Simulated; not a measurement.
## What RbVS3 (model cell, started as cubic perovskite with V in the octahedra) distorts into

Aim: this structure of RbVS3 (model cell, started as cubic perovskite with V in the octahedra) is to be tested for unstable modes, and one is followed downhill.

Calculated with an electronic-structure code; DFT PBEsol, scalar-relativistic, plane waves, PAW; PAW set soft_1.

The structure was built from a prototype and need not be the compound's stable phase.

### 1. The structure

The structure is cubic, space group Pm-3m (No. 221). The conventional cell has a = 4.643 Å, b = 4.643 Å, c = 4.643 Å, α = 90.00°, β = 90.00°, γ = 90.00°. Nearest to Rb lie 12 S at 3.28 Å. Nearest to V lie 6 S at 2.32 Å. Nearest to S lie 2 V at 2.32 Å and 4 Rb at 3.28 Å. Farther neighbours and most contacts between anions are not listed.

### 2. Response at finite wavevector

The cell comes from relaxations at this level that are not shown. Stability and thermal properties need the whole zone. Linear response on a 4×4×4 q mesh gives force constants as far as a supercell of that size would.

File input.yaml:

```yaml
crystal:
  lattice:
    - [4.6426622666, 0.0, 0.0]
    - [0.0, 4.6426622666, 0.0]
    - [0.0, 0.0, 4.6426622666]
  atoms:
    - { symbol: Rb, position: [0.0, 0.0, 0.0] }
    - { symbol: V, position: [0.5, 0.5, 0.5] }
    - { symbol: S, position: [0.5, 0.5, 0.0] }
    - { symbol: S, position: [0.5, 0.0, 0.5] }
    - { symbol: S, position: [0.0, 0.5, 0.5] }
kpoints:
  mp_grid: { grid: [8, 8, 8] }
hamiltonian:
  xc: pbesol
  pseudopotentials: { kind: paw, paw: { folder: soft_1 }, xc_functional: pbe }
scf:
  occupations: { method: methfessel_paxton, width: 0.2 }
output:
  eigenvalues: true
phonons:
  method: dfpt
  qmesh: [4, 4, 4]
  temperatures: { t_max: 1000, t_step: 50 }
  qpath:
    path:
      - [[0.0, 0.0, 0.0], [0.0, 0.5, 0.0], [0.5, 0.5, 0.0], [0.0, 0.0, 0.0], [0.5, 0.5, 0.5], [0.0, 0.5, 0.0]]
      - [[0.5, 0.5, 0.5], [0.5, 0.5, 0.0]]
    npoints: 10
```

Command:

```console
$ dft run input.yaml --threads 4 --pin off --max-ram 16384MiB --backend cpu --events-out ev --progress --plain --runs-dir out
```

Numbers of over 12 decimals in the logs are rounded to 6 here.

Output:

```text
Engine: dft, aarch64-unknown-linux-gnu
Pseudopotentials: kind: paw
Pseudopotential: Rb, paw, valence charge 9, recommended cutoff 420 eV (normal), soft_1/Rb.paw
Pseudopotential: V, paw, valence charge 13, recommended cutoff 420 eV (normal), soft_1/V.paw
Pseudopotential: S, paw, valence charge 6, recommended cutoff 420 eV (normal), soft_1/S.paw
Functional definition: PBEsol
  exchange = pbesol_x
  correlation = pbesol_c
Crystal: 5 atoms, lattice volume = 100.069 Å³
Basis set: ecut = 420 eV, 1935 PW (Γ), exchange–correlation on 64×64×64 points (8 copies of the dense FFT grid, shifted against one another)
Bands: 25, of which v1, the nominal top of the filled ones, is band 20 counted from 1 (19 counted from 0)
Symmetry: 48 space group operations
k-points: 35 of 512
Non-local potential: Rb, projectors of the file, l = 0: 3, l = 1: 2, l = 2: 2
Non-local potential: V, projectors of the file, l = 0: 3, l = 1: 2, l = 2: 3, l = 3: 1
Non-local potential: S, projectors of the file, l = 0: 2, l = 1: 2, l = 2: 1
PAW form: soft (Blöchl's): semilocal exchange-correlation on the pseudo side does not see the compensation charge
PAW frozen core: Rb, regenerated for the run's functional, and the local potential with it (the file was generated under x = pbe(κ = 0.804, μ = 0.219515), c = pbe(β = 0.066725))
PAW frozen core: V, regenerated for the run's functional, and the local potential with it (the file was generated under x = pbe(κ = 0.804, μ = 0.219515), c = pbe(β = 0.066725))
PAW frozen core: S, regenerated for the run's functional, and the local potential with it (the file was generated under x = pbe(κ = 0.804, μ = 0.219515), c = pbe(β = 0.066725))
PAW one-centre angular grid: Rb, 110 points (default); XC on 64 Gauss nodes
PAW one-centre angular grid: V, 590 points (default); XC on 64 Gauss nodes
PAW one-centre angular grid: S, 110 points (default); XC on 64 Gauss nodes
Initial density: superposition of atomic densities (chi_scale 0.1, normalization cell, long waves kept (reshape's long-wave potential 0.00 eV rms))
Initial wavefunctions: pseudopotential atomic-orbital guess
Functional: x = pbesol(κ = 0.804, μ = 0.123457), c = pbesol(β = 0.046)
SCF iter   1: F=—  HF=-8761.341533 eV  |F-HF|=—  |Δ(HF+E_count)|=         —  Δρ=3.31e-2  dr2=1.73e0  ethr=3.10e-3  ⟨swp⟩=8.6  Hψ=9904  notcnv=0  defer=3
automatic band count: the SCF goes on with 30 bands, as 25 were too few: the levels above may hold too much charge
preconditioner: auto → Kerker (q_TF=auto, 2.342 Å⁻¹)  [metal: Δε(μ)=0.080 eV  Ē_g=10.390 eV  σ=0.200 eV  W_gap=0.33  n_scr=18 (ndim 8)  ℏωp=20.3 eV  f_vac=0.000  D(μ)=2.51/eV (n_scr^D=18)]
SCF iter   2: F=—  HF=-8761.015584 eV  |F-HF|=—  |Δ(HF+E_count)|=   3.26e-1  S|Δr|=    0.00e0  Δρ=1.94e-2  dr2=6.50e-1  ethr=3.10e-3  ⟨swp⟩=2.2  Hψ=1563  notcnv=0  defer=35
SCF iter   3: F=—  HF=-8760.830547 eV  |F-HF|=—  |Δ(HF+E_count)|=   1.85e-1  S|Δr|=    0.00e0  Δρ=5.26e-3  dr2=4.20e-2  ethr=1.62e-3  ⟨swp⟩=2.7  Hψ=1807  notcnv=0  defer=35
SCF iter   4: F=—  HF=-8760.827501 eV  |F-HF|=—  |Δ(HF+E_count)|=   3.05e-3  S|Δr|=    0.00e0  Δρ=1.94e-3  dr2=7.67e-3  ethr=1.05e-4  ⟨swp⟩=1.3  Hψ=1063  notcnv=0  defer=36
SCF iter   5: F=—  HF=-8760.825664 eV  |F-HF|=—  |Δ(HF+E_count)|=   1.84e-3  S|Δr|=    0.00e0  Δρ=6.68e-4  dr2=6.66e-4  ethr=1.92e-5  ⟨swp⟩=2.1  Hψ=1415  notcnv=0  defer=37
SCF iter   6: F=—  HF=-8760.825600 eV  |F-HF|=—  |Δ(HF+E_count)|=   6.45e-5  S|Δr|=    0.00e0  Δρ=1.02e-4  dr2=1.57e-5  ethr=1.67e-6  ⟨swp⟩=2.1  Hψ=1412  notcnv=0  defer=38
SCF iter   7: F=—  HF=-8760.825607 eV  |F-HF|=—  |Δ(HF+E_count)|=   7.84e-6  S|Δr|=    0.00e0  Δρ=3.18e-5  dr2=2.63e-6  ethr=3.92e-8  ⟨swp⟩=2.2  Hψ=1571  notcnv=0  defer=38
SCF iter   8: F=—  HF=-8760.825599 eV  |F-HF|=—  |Δ(HF+E_count)|=   7.99e-6  S|Δr|=    0.00e0  Δρ=8.50e-6  dr2=1.41e-7  ethr=6.58e-9  ⟨swp⟩=2.4  Hψ=1591  notcnv=0  defer=51
SCF iter   9: F=—  HF=-8760.825600 eV  |F-HF|=—  |Δ(HF+E_count)|=   4.51e-8  S|Δr|=    0.00e0  Δρ=2.84e-6  dr2=1.16e-8  ethr=3.52e-10  ⟨swp⟩=2.8  Hψ=1672  notcnv=0  defer=51
SCF iter  10: F=—  HF=-8760.825600 eV  |F-HF|=—  |Δ(HF+E_count)|=   7.28e-9  S|Δr|=    0.00e0  Δρ=6.66e-7  dr2=4.94e-10  ethr=2.91e-11  ⟨swp⟩=2.0  Hψ=1427  notcnv=0  defer=51
[...]
SCF 1 converged in 12 iterations: F = -8760.825600 eV  dr2 = 6.88e-13
  greatest PAW one-centre occupation: 1.000 electrons in one spin orbital (limit 2), on the V atom at site 1 (counted from 0), in its partial waves of l = 0
Initial density: read from a saved state, or passed on in memory by an earlier SCF of this step, an earlier step, the calling program or the single point that the run made first
iter 1 solved again at ethr=2.06e-6 eV; its pass at ethr=3.10e-3 eV (dr2=8.24e-4 eV) is discarded
SCF iter   1: F=—  HF=-8760.825599 eV  |F-HF|=—  |Δ(HF+E_count)|=         —  Δρ=3.22e-6  dr2=1.89e-8  ethr=2.06e-6  ⟨swp⟩=3.2  Hψ=6714  notcnv=0
eigensolver tolerance schedule: the retry pair's looser diagonalisation over-reported the residual by 43658.75 of it (diagonalisation noise at an unbounded share of the residual, at the tolerance the schedule requests for it); recorded, not acted on — ethr = c·dr2/N_el stays at c = 1.0e-1
preconditioner: auto → Kerker (q_TF=auto, 2.342 Å⁻¹)  [metal: Δε(μ)=0.033 eV  Ē_g=7.483 eV  σ=0.200 eV  W_gap=0.14  n_scr=18 (ndim 8)  ℏωp=20.3 eV  f_vac=0.000  D(μ)=4.79/eV (n_scr^D=32)]
SCF iter   2: F=—  HF=-8760.825600 eV  |F-HF|=—  |Δ(HF+E_count)|=   7.97e-7  S|Δr|=    0.00e0  Δρ=1.68e-6  dr2=4.78e-9  ethr=4.72e-11  ⟨swp⟩=4.1  Hψ=2717  notcnv=0
SCF iter   3: F=—  HF=-8760.825600 eV  |F-HF|=—  |Δ(HF+E_count)|=  1.95e-10  S|Δr|=    0.00e0  Δρ=1.07e-6  dr2=2.02e-9  ethr=1.20e-11  ⟨swp⟩=1.0  Hψ=876  notcnv=0
SCF iter   4: F=—  HF=-8760.825600 eV  |F-HF|=—  |Δ(HF+E_count)|=  1.11e-10  S|Δr|=    0.00e0  Δρ=5.45e-7  dr2=5.37e-10  ethr=5.04e-12  ⟨swp⟩=1.0  Hψ=876  notcnv=0
SCF iter   5: F=—  HF=-8760.825600 eV  |F-HF|=—  |Δ(HF+E_count)|=  1.64e-11  S|Δr|=    0.00e0  Δρ=4.34e-7  dr2=3.42e-10  ethr=1.34e-12  ⟨swp⟩=1.3  Hψ=884  notcnv=0
SCF iter   6: F=—  HF=-8760.825600 eV  |F-HF|=—  |Δ(HF+E_count)|=  9.09e-12  S|Δr|=    0.00e0  Δρ=3.33e-7  dr2=2.01e-10  ethr=1.00e-12  ⟨swp⟩=1.0  Hψ=875  notcnv=0
SCF iter   7: F=—  HF=-8760.825600 eV  |F-HF|=—  |Δ(HF+E_count)|=  9.09e-12  S|Δr|=    0.00e0  Δρ=2.13e-7  dr2=8.34e-11  ethr=1.00e-12  ⟨swp⟩=1.0  Hψ=875  notcnv=0
SCF iter   8: F=—  HF=-8760.825600 eV  |F-HF|=—  |Δ(HF+E_count)|=    0.00e0  S|Δr|=    0.00e0  Δρ=1.73e-7  dr2=5.50e-11  ethr=1.00e-12  ⟨swp⟩=1.0  Hψ=875  notcnv=0
[...]
WARN: eigensolver did not converge in 6 slots of this pass, the one above among them; of largest residual over every band (k=8): 1 band(s) unlocked (lowest unlocked band 29, counted from 0; max residual 1.09e-2 eV among the unlocked bands, 1.09e-2 eV over every band); of lowest unlocked band (k=8): band 29
NSCF: frozen V_eff on 125 k-points
DFPT response loops at q = (0, 0, 0) (fractional): preconditioner auto → Kerker (q_TF=auto, 2.342 Å⁻¹) (partly filled bands, converged f_vac=0.000); β = 1.00, the filter's whole step (`scf.mixing.beta` (0.50) is not read by the response loops under this deck's `scf.mixing.preconditioner`; to damp them name `kerker` or `kerker_dos`, under which they read `scf.mixing.beta`, and type it under 1.00, their step now; both keys bind the ground state too); Broyden in place of MSR1
NSCF: frozen V_eff on 400 k-points
DFPT response loops at q = (0, 0, 0.25) (fractional): mixed as the last ones told, above
NSCF: frozen V_eff on 250 k-points
DFPT response loops at q = (0, 0, -0.5) (fractional): mixed as the last ones told, above
NSCF: frozen V_eff on 640 k-points
DFPT response loops at q = (0, 0.25, 0.25) (fractional): mixed as the last ones told, above
NSCF: frozen V_eff on 400 k-points
DFPT response loops at q = (0, 0.25, -0.5) (fractional): mixed as the last ones told, above
NSCF: frozen V_eff on 250 k-points
DFPT response loops at q = (0, -0.5, -0.5) (fractional): mixed as the last ones told, above
NSCF: frozen V_eff on 1024 k-points
DFPT response loops at q = (0.25, 0.25, 0.25) (fractional): mixed as the last ones told, above
NSCF: frozen V_eff on 640 k-points
DFPT response loops at q = (0.25, 0.25, -0.5) (fractional): mixed as the last ones told, above
NSCF: frozen V_eff on 400 k-points
DFPT response loops at q = (0.25, -0.5, -0.5) (fractional): mixed as the last ones told, above
NSCF: frozen V_eff on 250 k-points
DFPT response loops at q = (-0.5, -0.5, -0.5) (fractional): mixed as the last ones told, above
SCF converged after 12 iterations
Stability not checked: this state was not tested for a lower state beside it, because cold or Methfessel-Paxton smearing, or corrected tetrahedra, fill the levels in a way that the test cannot read (fill_not_monotonic; see scf.lower_state_search)
Free energy (F): -8760.825600 eV
Harris-Foulkes:  -8760.825600 eV  (|F-HF|=1.82e-12)
Internal energy: -8760.802918 eV  (E = F + TS)
E sigma→0 (E₀):  -8760.819929 eV
Entropy (-TS):   -0.022681 eV (-4.536 meV/atom)
Fermi energy:    7.811124 eV
--- Per-component energies (eV) ---
  E_band       = -282.984239
  E_kinetic    = 794.759312
  E_local      = -2463.805174  (includes V_loc(G=0)·N_el)
  E_nonlocal   = 373.797746
  E_hartree    = 907.805341
  E_xc         = -502.004406
  E_vxc        = -522.795356  (∫ρ·V_xc dr)
  E_paw        = -5448.133334  (= ΣΔE_a)
  E_vpaw       = -280.552452  (= ΣTr[D̂ρ^β])
  E_aug_tail   = 0.001026  (compensation charges beyond the density's cutoff)
  E_ewald      = -2423.682627
  E_core_change = 0.459199  (= ΣΔE_core)
  E_smearing   = -0.022681  (= −TS)
  E_closure    = -0.000000  (closes the sum)
  Σ components = -8760.825600   (vs F -8760.825600, Δ=0.00e0)
--- Band table (eV; the first three rows and the last of 35) ---
  k-point 0: bands = [... 16 lower, 6.6263, 6.9190, 6.9190, 6.9190, 7.7116, 7.7116, 7.7116, 8.2491, ... 6 higher]
  k-point 1: bands = [... 16 lower, 6.4906, 6.9266, 7.0513, 7.1868, 7.1868, 7.9185, 7.9185, 8.2609, ... 6 higher]
  k-point 2: bands = [... 16 lower, 6.2013, 6.2302, 6.9450, 7.2162, 7.2162, 8.2806, 8.4113, 8.4113, ... 6 higher]
  k-point 34: bands = [... 16 lower, 3.8591, 8.1892, 8.1892, 8.1892, 9.0275, 9.0275, 9.0275, 12.8168, ... 6 higher]
--- Phonons (Γ-DFPT): 4 representative perturbations + reference (Σ response iterations 12) ---
  ASR residual: 2.390e-5 → 0.000e0 eV/Å²; symmetrization residual: 3.229e-6 eV/Å²
  ASR residual per site (eV/Å²): 7.80e-6 1.19e-5 2.39e-5 2.39e-5 2.39e-5
  Γ frequencies (cm⁻¹): -76.42 -76.42 -76.42 0.00 0.00 0.00 126.27 126.27 126.27 147.82 147.82 147.82 303.10 303.10 303.10
--- Phonons (arbitrary-q DFPT): 10 irreducible q on the 4×4×4 mesh ---
  q = [0.0000, 0.0000, 0.0000] (star 1, of the zone-centre solve; hermiticity 8.18e-7, symmetrization 1.92e-12): -76.42 -76.42 -76.42 -0.00 -0.00 0.00 126.27 126.27 126.27 147.82 147.82 147.82 303.10 303.10 303.10
  q = [0.0000, 0.0000, 0.2500] (star 6, 9 solved perturbations in 1560 linear systems a pass and spin channel, the states on 200 of 512 k-point pairs; hermiticity 5.22e-7, symmetrization 4.36e-13): -149.34 -73.18 -73.18 55.90 55.90 80.38 124.76 124.76 143.35 146.69 167.38 167.38 296.78 296.78 311.15
  q = [0.0000, 0.0000, -0.5000] (star 3, 9 solved perturbations in 975 linear systems a pass and spin channel, the states on 125 of 512 k-point pairs; hermiticity 5.01e-7, symmetrization 4.88e-9): -84.20 -84.20 87.29 87.29 98.48 111.70 111.70 164.01 166.79 191.00 191.00 194.37 285.10 285.10 338.41
  q = [0.0000, 0.2500, 0.2500] (star 12, 9 solved perturbations in 2460 linear systems a pass and spin channel, the states on 320 of 512 k-point pairs; hermiticity 1.81e-6, symmetrization 2.86e-13): -137.39 -98.35 -75.29 61.02 78.34 94.11 131.95 140.12 144.88 150.26 169.97 195.23 286.24 290.00 332.87
  q = [0.0000, 0.2500, -0.5000] (star 12, 15 solved perturbations on 200 of 512 k-point pairs; hermiticity 7.97e-7, symmetrization 1.13e-7): -130.84 -85.85 80.78 81.82 91.32 131.17 148.85 149.72 170.54 187.91 196.39 220.70 250.22 276.96 358.03
  q = [0.0000, -0.5000, -0.5000] (star 3, 9 solved perturbations in 975 linear systems a pass and spin channel, the states on 125 of 512 k-point pairs; hermiticity 7.93e-7, symmetrization 1.67e-7): -114.36 -95.09 80.15 80.15 95.75 108.93 174.79 174.79 184.34 184.34 193.88 193.88 238.53 260.54 379.37
  q = [0.2500, 0.2500, 0.2500] (star 8, 4 solved perturbations in 1376 linear systems a pass and spin channel, the states on 512 of 512 k-point pairs; hermiticity 1.31e-6, symmetrization 3.05e-13): -81.54 -81.54 -34.41 74.17 74.17 99.02 128.56 128.56 130.93 190.93 197.26 197.26 283.47 283.47 355.77
  q = [0.2500, 0.2500, -0.5000] (star 12, 9 solved perturbations in 2460 linear systems a pass and spin channel, the states on 320 of 512 k-point pairs; hermiticity 1.10e-6, symmetrization 1.18e-7): -93.38 -66.18 84.05 88.65 88.81 122.10 125.17 135.76 189.99 198.04 221.76 222.34 228.35 264.40 380.64
  q = [0.2500, -0.5000, -0.5000] (star 6, 9 solved perturbations in 1560 linear systems a pass and spin channel, the states on 200 of 512 k-point pairs; hermiticity 4.82e-7, symmetrization 1.28e-7): -167.16 -76.38 85.43 85.43 92.67 107.85 128.81 128.81 195.38 195.38 222.68 222.68 222.76 240.28 401.73
  q = [-0.5000, -0.5000, -0.5000] (star 1, 4 solved perturbations in 350 linear systems a pass and spin channel, the states on 125 of 512 k-point pairs; hermiticity 4.22e-7, symmetrization 3.43e-8): -248.34 -248.34 89.74 89.74 89.74 107.71 107.71 107.71 189.31 189.31 189.31 241.33 241.33 241.33 416.63
  sum rule: each row above includes the acoustic sum rule's correction from the zone centre's row sums; it moved no ω² by more than (0.45 cm⁻¹)²
  mesh force constants: q→R imaginary residual 6.12e-19; ASR residual 2.390e-5 → 0.000e0 eV/Å²; symmetrization residual 1.599e-14 eV/Å²
  interpolated dispersion: 62 rows × 15 modes
  density of states and harmonic sums: on the 16×16×16 q-mesh, interpolated from the force constants of a 4×4×4 supercell (no non-analytic term)
  largest difference from the sums on the solved wave vectors: F 7.69e-2 eV, S 1.03e-4 and C_V 2.80e-5 eV/K
  zero-point energy: 0.138016 eV/cell   skipped modes (ω ≤ 0): 365, of them read as no rigid motion or as one in doubt: 362 (2.167e0 modes/cell left out, lowest -248.34 cm⁻¹)   left out of the sums: 1.44e-1 of the cell's modes: C_V's classical limit lies that fraction below 3 k_B per atom; for a crystal, a wire or a layer, F and S can be off by more, and a phonons.interpolated_qmesh denser along its periods is the remedy for the sampling
```

The job ended after 15 min (4 threads of Arm Neoverse V1, shared host; peak memory 3.1 GiB; 60 min of CPU time).

Numbers from this step:

```yaml
volume_per_atom: 20.01 Å³
gap_on_the_k_mesh: 0 eV
sum_rule_residual_before_enforcement: 2.39e-5 eV/Å²
lowest_frequency_on_the_path: -248.3 cm⁻¹
point_group: m-3m
highest_frequency_on_the_path_or_at_a_solved_wavevector: 416.6 cm⁻¹
highest_optical_mode_at_the_zone_centre_no_lo_to_term: 303.1 cm⁻¹
lowest_optical_zone_centre_mode: -76.42 cm⁻¹
lowest_mode_on_the_q_mesh_acoustic_modes_at_gamma_apart: -248.3 cm⁻¹
```

Frequencies (cm⁻¹) solved at each irreducible wavevector; negative means imaginary. Frequencies by wavevector, by row:

```tsv
q in reciprocal lattice units	star	mode 1	mode 2	mode 3	mode 4	mode 13	mode 14	mode 15
0 0 0	1	-76.4	-76.4	-76.4	0	303.1	303.1	303.1
0 0 0.25	6	-149.3	-73.2	-73.2	55.9	296.8	296.8	311.1
0 0 -0.5	3	-84.2	-84.2	87.3	87.3	285.1	285.1	338.4
0 0.25 0.25	12	-137.4	-98.3	-75.3	61	286.2	290	332.9
0 0.25 -0.5	12	-130.8	-85.8	80.8	81.8	250.2	277	358
0 -0.5 -0.5	3	-114.4	-95.1	80.2	80.2	238.5	260.5	379.4
0.25 0.25 0.25	8	-81.5	-81.5	-34.4	74.2	283.5	283.5	355.8
0.25 0.25 -0.5	12	-93.4	-66.2	84	88.7	228.3	264.4	380.6
0.25 -0.5 -0.5	6	-167.2	-76.4	85.4	85.4	222.8	240.3	401.7
-0.5 -0.5 -0.5	1	-248.3	-248.3	89.7	89.7	241.3	241.3	416.6
```

Interpolated from a 4×4×4 q mesh. Phonon branches along the path, in cm⁻¹:

```tsv
point	branch 1	branch 2	branch 3	branch 4	branch 12	branch 13	branch 14	branch 15
Γ	-76	-76	-76	0	148	303	303	303
halfway	-149	-73	-73	56	167	297	297	311
X	-84	-84	87	87	194	285	285	338
halfway	-131	-86	81	82	221	250	277	358
M	-114	-95	80	80	194	238	260	379
halfway	-137	-98	-75	61	195	286	290	333
Γ	-76	-76	-76	0	148	303	303	303
halfway	-82	-82	-34	74	197	284	284	356
R	-248	-248	90	90	241	241	241	417
halfway	-93	-66	84	89	222	228	264	381
X	-84	-84	87	87	194	285	285	338
jump to R	-248	-248	90	90	241	241	241	417
halfway	-167	-76	85	85	223	223	240	402
M	-114	-95	80	80	194	238	260	379
```

Symmetry leaves 10 wavevectors to solve. The lowest mode among them, the acoustic zeros apart, lies at q = (-0.5, -0.5, -0.5) and is imaginary, 248.3i cm⁻¹, so the energy falls along it.

### 3. The mode frozen in, largest atomic shift 0 Å

The mode followed lies at q = (-0.5, -0.5, -0.5) with frequency 248.3i cm⁻¹ and is 2-fold degenerate, the softest among the wavevectors solved. At small amplitude the distorted cell has space group no. 140 by a symmetry search on the positions. The undistorted cell that holds it gives the zero of energy on the same k mesh.

System of this step: RbVS3 (model cell, started as cubic perovskite with V in the octahedra). It takes space group Pm-3m (No. 221, cubic). The conventional cell has a = 4.643 Å, b = 4.643 Å, c = 4.643 Å, α = 90.00°, β = 90.00°, γ = 90.00°. Rb has 12 S at 3.28 Å nearest. Nearest to V lie 6 S at 2.32 Å. S has 2 V at 2.32 Å and 4 Rb at 3.28 Å nearest. Farther neighbours and most contacts between anions are not listed.

input.yaml, the sections that differ from step 2:

```yaml
crystal:
  lattice:
    - [4.6426622666, 4.6426622666, 0.0]
    - [4.6426622666, 0.0, 4.6426622666]
    - [4.6426622666, 0.0, -4.6426622666]
  atoms:
    - { symbol: Rb, position: [0.0, 0.0, 0.0] }
    - { symbol: Rb, position: [0.0, 0.5, 0.5] }
    - { symbol: V, position: [0.5, 0.25, 0.75] }
    - { symbol: V, position: [0.5, 0.75, 0.25] }
    - { symbol: S, position: [0.5, 0.0, 0.0] }
    - { symbol: S, position: [0.5, 0.5, 0.5] }
    - { symbol: S, position: [0.0, 0.5, 0.0] }
    - { symbol: S, position: [0.0, 0.0, 0.5] }
    - { symbol: S, position: [0.5, 0.0, 0.5] }
    - { symbol: S, position: [0.5, 0.5, 0.0] }
output:
  forces: true
  stress: true
  eigenvalues: true
# kpoints, hamiltonian, scf: as in step 2
# phonons: removed
```

Output:

```text
[...]
Crystal: 10 atoms, lattice volume = 200.139 Å³
Basis set: ecut = 420 eV, 3839 PW (Γ), exchange–correlation on 90×90×90 points (8 copies of the dense FFT grid, shifted against one another)
Bands: 50, of which v1, the nominal top of the filled ones, is band 40 counted from 1 (39 counted from 0)
Symmetry: 96 space group operations
[...]
k-points: 29 of 512
[...]
k-point 0: bands = [... 36 lower, 6.8873, 7.7137, 7.7137, 7.7137, 8.1952, 8.1952, 8.1952, 8.2147, ... 6 higher]
  k-point 1: bands = [... 36 lower, 7.1766, 7.5305, 7.5305, 7.7067, 8.0425, 8.0425, 8.1159, 8.5719, ... 6 higher]
  k-point 2: bands = [... 36 lower, 7.0446, 7.6786, 7.6786, 7.7586, 7.7586, 7.7909, 7.9029, 8.7553, ... 6 higher]
  k-point 28: bands = [... 36 lower, 6.3541, 6.3541, 7.2067, 7.2067, 8.2892, 8.2892, 8.7927, 8.7927, ... 6 higher]
[key lines of the parts left out:]
SCF converged after 9 iterations
Free energy (F): -17521.672417 eV
Fermi energy:    7.809646 eV
P = ⅓ Tr σ = -0.0392 GPa (-0.392 kbar)
```

Elapsed: 4.3 s, on 4 threads; peak memory 0.62 GiB.

This step gave:

* pressure: -0.03925 GPa
* energy from the undistorted cell: 0 meV/atom

The run ends at a pressure of -0.04 GPa.

(Part 1 of 2 ends here.)

[Logs are printed without paths, hosts, clocks, repeated set-up lines and the standing remarks that a program may print on its own settings, such as how far it seeks lower states.]

[Hosts, paths, dates, database ids (printed as entryN), source tags and the programs' standing remarks are cut or masked in the printed files.]
